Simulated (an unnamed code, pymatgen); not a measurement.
**An unknown phase: cell and symmetry from its lines**

Radiation: Cu Kα1 X-rays, λ = 1.54056 Å. One phase. It contains Cd and Li. Its calculated density is 5.60 g/cm³.

The pattern is calculated, not measured: kinematic powder X-ray diffraction, neutral independent atoms without anomalous dispersion, Lorentz-polarisation factor of an unpolarised beam without monochromator (pymatgen; no thermal factor). Listed are lines of intensity 0.5 or more between 10° and 80°.

2θ in degrees (relative intensity): 18.742 (100), 36.335 (64), 38.011 (71), 44.177 (33), 48.382 (24), 58.483 (20), 64.254 (22), 67.583 (17), 76.117 (6.8), 77.158 (25)

Q: What are the crystal system, the lattice parameters and the possible space groups?

Take 1/d² = (2 sin θ/λ)² for each line. The values are whole multiples N of one number, 0.014895 Å⁻², so the metric is cubic with N = h² + k² + l².

| 2θ (°) | 1/d² (Å⁻²) | N | hkl | a = d√N (Å) |
| --- | --- | --- | --- | --- |
| 18.742 | 0.04468 | 3 | 111 | 8.1938 |
| 36.335 | 0.16385 | 11 | 311 | 8.1936 |
| 38.011 | 0.17874 | 12 | 222 | 8.1936 |
| 44.177 | 0.23832 | 16 | 400 | 8.1936 |
| 48.382 | 0.28301 | 19 | 331 | 8.1936 |
| 58.483 | 0.40218 | 27 | 511, 333 | 8.1936 |
| 64.254 | 0.47665 | 32 | 440 | 8.1936 |
| 67.583 | 0.52134 | 35 | 531 | 8.1936 |
| 76.117 | 0.64050 | 43 | 533 | 8.1936 |
| 77.158 | 0.65540 | 44 | 622 | 8.1936 |

Cell: a = 8.1936 Å; volume 550.1 Å³.

All indices obey h, k, l all odd or all even, so the lattice is face-centred (F). Further conditions: 0kl: k+l=4n (conditions on zones mark glide planes, those on rows screw axes). Absences alone leave Fd-3 and Fd-3m; intensities must choose among them.

The cell's mass is ρV/1.6605 = 1854 u, which 8 × LiCd2 (231.76 u each) matches.

Structure used (LiCd2, Fd-3m (no. 227, origin choice 1)):

```
site  atom    x    y    z
 16c    Cd  3/8  1/8  3/8
  8b    Li  1/4  3/4  1/4
```

The structure is made up (other elements in a known structure type) and was relaxed with DFT (PBE) in that symmetry; it need not be stable.

Run times and hardware (LiCd2), all on 4 threads of Arm Neoverse V2, shared host:

| program | run | level | atoms | k-mesh | cutoff | wall time |
| --- | --- | --- | --- | --- | --- | --- |
| pymatgen | X-ray powder pattern | – | – | – | – | 1.1 s |
| unnamed code | cell relaxation | PBE | 6 | 6×6×6 | 420 eV | 5.3 s |

[Logs are printed without paths, hosts, clocks, repeated set-up lines and the standing remarks that a program may print on its own settings, such as how far it seeks lower states.]

[A formula made up here can match a known compound.]
